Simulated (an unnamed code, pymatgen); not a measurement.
# From a powder pattern to the unit cell

A single-phase powder gives the lines below with neutrons of λ = 1.1545 Å (absorption by In left out). Its formula is Tl2InF5. Its calculated density is 5.79 g/cm³.

The pattern is calculated, not measured: kinematic powder neutron diffraction, constant wavelength, bound coherent scattering lengths of natural elements, Lorentz factor 1/(sin² θ cos θ), nuclear scattering alone (pymatgen; no thermal factor). Listed are lines of intensity 2 or more between 2° and 60°.

```
2θ (°)      I
10.248   30.8
14.512    5.1
21.385   23.4
23.038    3.3
25.940  100.0
27.957    2.2
29.263   55.2
31.546   25.7
32.809    3.2
33.251    6.2
34.966    4.1
36.530   13.5
37.568   10.4
39.424    2.4
40.915    2.8
41.860   26.5
43.212    3.6
43.563   53.3
46.155    3.5
47.474    7.8
49.845   12.7
49.907   51.2
50.535    4.8
52.865   27.7
53.043    5.0
53.345   35.1
54.476    4.9
55.649    5.3
56.749    9.6
57.779    2.3
59.470    5.9
59.970    6.7
```

**Task.** Index the lines, give the cell and say what the absences tell of the space group.

The lines index on tetragonal axes, where 1/d² = (h² + k²)/a² + l²/c². Least squares over the listed lines gives 1/a² = 0.023936 and 1/c² = 0.055435 Å⁻².

```
2θ (°)  1/d² obs  hkl  1/d² calc
10.248   0.02394  100    0.02394
14.512   0.04787  110    0.04787
21.385   0.10331  111    0.10331
23.038   0.11967  210    0.11968
25.940   0.15117  201    0.15118
27.957   0.17511  211    0.17511
29.263   0.19149  220    0.19149
31.546   0.22175  002    0.22174
32.809   0.23936  310    0.23936
33.251   0.24567  102    0.24568
34.966   0.27086  301    0.27086
36.530   0.29478  311    0.29479
37.568   0.31116  320    0.31116
39.424   0.34142  212    0.34142
```

(The table shows the first 14 lines; the rest index alike.) Cell: a = 6.4636 Å, c = 4.2473 Å; volume 177.4 Å³.

In the true structure no condition holds for general hkl: the lattice is primitive. The space group sets no further condition on zones or rows. Absences alone leave P4, P-4, P4/m, P422, P4mm, P-42m, P-4m2 and P4/mmm; intensities must choose among them. The listed lines don't settle it: they also obey conditions that the true group lacks (for one, 00l: l=2n), since the lines that break them are weak, overlapped or out of range. Groups such as P4_2, P4_2/m and P4_222, each with conditions of its own, can't be excluded from this list.

Z = ρV/(1.6605 M) = 5.79 × 177.4/(1.6605 × 618.58) = 1.00, so Z = 1.

The structure behind the pattern is Tl2InF5 in P4/mmm (no. 123):

| site | atom | x | y | z |
| --- | --- | --- | --- | --- |
| 2e | Tl | 1/2 | 0 | 1/2 |
| 1a | In | 0 | 0 | 0 |
| 4j | F | 0.2275 | 0.2275 | 0 |
| 1b | F | 0 | 0 | 1/2 |

A made-up structure: cell and coordinates come from a PBE relaxation of a made-up starting structure.

Measured cost of the runs behind these results (Tl2InF5), all on 4 threads of Intel Xeon Platinum 8375C at 2.90GHz (Ice Lake), shared host:

| program | run | level | atoms | k-mesh | cutoff | wall time |
| --- | --- | --- | --- | --- | --- | --- |
| pymatgen | neutron powder pattern | – | – | – | – | 1.1 s |
| unnamed code | cell relaxation | PBE | 8 | 5×5×7 | 420 eV | 26 s |

[Logs are printed without paths, hosts, clocks, repeated set-up lines and the standing remarks that a program may print on its own settings, such as how far it seeks lower states.]

[A formula made up here can match a known compound.]
